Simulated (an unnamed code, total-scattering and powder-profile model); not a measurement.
# What does this PDF say?

The sample is crystalline LiCu3S3. G(r) = 4πr[ρ(r) − ρ₀] is calculated in real space: each pair gives a Gaussian of variance (Ui + Uj)(1 − δ₂/r² + Qbroad²r²) and weight bi bj/⟨b⟩², damped by exp(−(Qdamp r)²/2) and cut at Qmax. Settings: neutron weights, Uiso Cu 0.0042, S 0.0048, Li 0.007 Å², Qmax 25 Å⁻¹, Qdamp 0.006 Å⁻¹, Qbroad 0 Å⁻¹, δ₂ 2 Å², r up to 10.0 Å.

r in Å, G in Å⁻²: 0.90 -0.9, 1.00 -0.8, 1.10 -0.7, 1.20 -1.2, 1.30 -0.8, 1.40 -1.3, 1.50 -1.2, 1.60 -1.1, 1.70 -1.7, 1.80 -1.1, 1.90 -1.8, 2.00 -1.6, 2.10 -1.4, 2.20 -1.9, 2.30 2.8, 2.40 5.5, 2.50 1.2, 2.60 -2.1, 2.70 -2.3, 2.80 -2.0, 2.90 -2.6, 3.00 -2.2, 3.10 -2.5, 3.20 -1.6, 3.30 6.9, 3.40 10.8, 3.50 2.6, 3.60 -3.0, 3.70 -2.8, 3.80 -3.0, 3.90 -3.1, 4.00 -0.3, 4.10 4.6, 4.20 3.9, 4.30 -1.7, 4.40 -3.5, 4.50 -3.3, 4.60 -2.7, 4.70 2.6, 4.80 5.0, 4.90 -0.3, 5.00 -3.5, 5.10 -3.9, 5.20 -0.7, 5.30 6.6, 5.40 5.5, 5.50 -1.6, 5.60 -4.4, 5.70 -1.0, 5.80 8.3, 5.90 9.0, 6.00 -1.1, 6.10 -4.8, 6.20 -4.7, 6.30 -5.4, 6.40 -4.8, 6.50 -5.3, 6.60 -2.4, 6.70 4.9, 6.80 5.8, 6.90 -1.4, 7.00 -3.5, 7.10 3.0, 7.20 4.4, 7.30 -1.7, 7.40 -3.0, 7.50 3.7, 7.60 4.8, 7.70 -2.5, 7.80 -0.5, 7.90 6.7, 8.00 3.2, 8.10 -2.9, 8.20 -1.8, 8.30 0.0, 8.40 -3.4, 8.50 -3.4, 8.60 0.7, 8.70 -2.1, 8.80 -0.1, 8.90 11.0, 9.00 8.9, 9.10 -3.2, 9.20 -7.5, 9.30 -7.1, 9.40 -6.8, 9.50 -3.9, 9.60 -3.4, 9.70 -3.4, 9.80 3.4, 9.90 3.4, 10.00 -0.5

Q: Which pairs make the first peaks, at what distances and how many?

| maximum (Å) | G (Å⁻²) | heaviest pairs near it |
| --- | --- | --- |
| 2.38 | 5.6 | Cu–S 2.389 Å, 4 per Cu on average |
| 3.38 | 11.2 | Cu–Cu 3.379 Å, 8 per Cu on average; Cu–Li 3.379 Å, 4 per Cu on average (negative weight) |
| 4.14 | 5.3 | Cu–S 4.139 Å, 8 per Cu on average |

Weights bi bj/⟨b⟩² an atom pair: Cu–Cu 3.29, Cu–S 1.21, Cu–Li -0.81, S–S 0.45, S–Li -0.30, Li–Li 0.20.

Pairs of Li with the other elements have negative weight and lower G where they fall. Further pairs under 3.3 Å, not among the heaviest above: S–Li 2.389 Å, 2 per S.

Below the shortest distance G follows −4πρ₀r with ρ₀ = 0.0641 Å⁻³, a slope of -0.806 Å⁻³. The cut at Qmax adds ripples of period 2π/Qmax = 0.25 Å.

The structure:

Space group Pm-3m (no. 221), a = 4.7789 Å.

```
site  atom    x    y    z
  3d    Cu  1/2    0    0
  3c     S    0  1/2  1/2
  1b    Li  1/2  1/2  1/2
```

A made-up structure: cell and coordinates come from a PBE relaxation of a made-up starting structure.

Cost of the run (unnamed code, cell relaxation, PBE, spin-polarised, LiCu3S3, 7 atoms, k-mesh 6×6×6, cutoff 420 eV): 17 s of wall time on 4 threads of Arm Neoverse V2, shared host.

[Logs are printed without paths, hosts, clocks, repeated set-up lines and the standing remarks that a program may print on its own settings, such as how far it seeks lower states.]

[A formula made up here can match a known compound.]
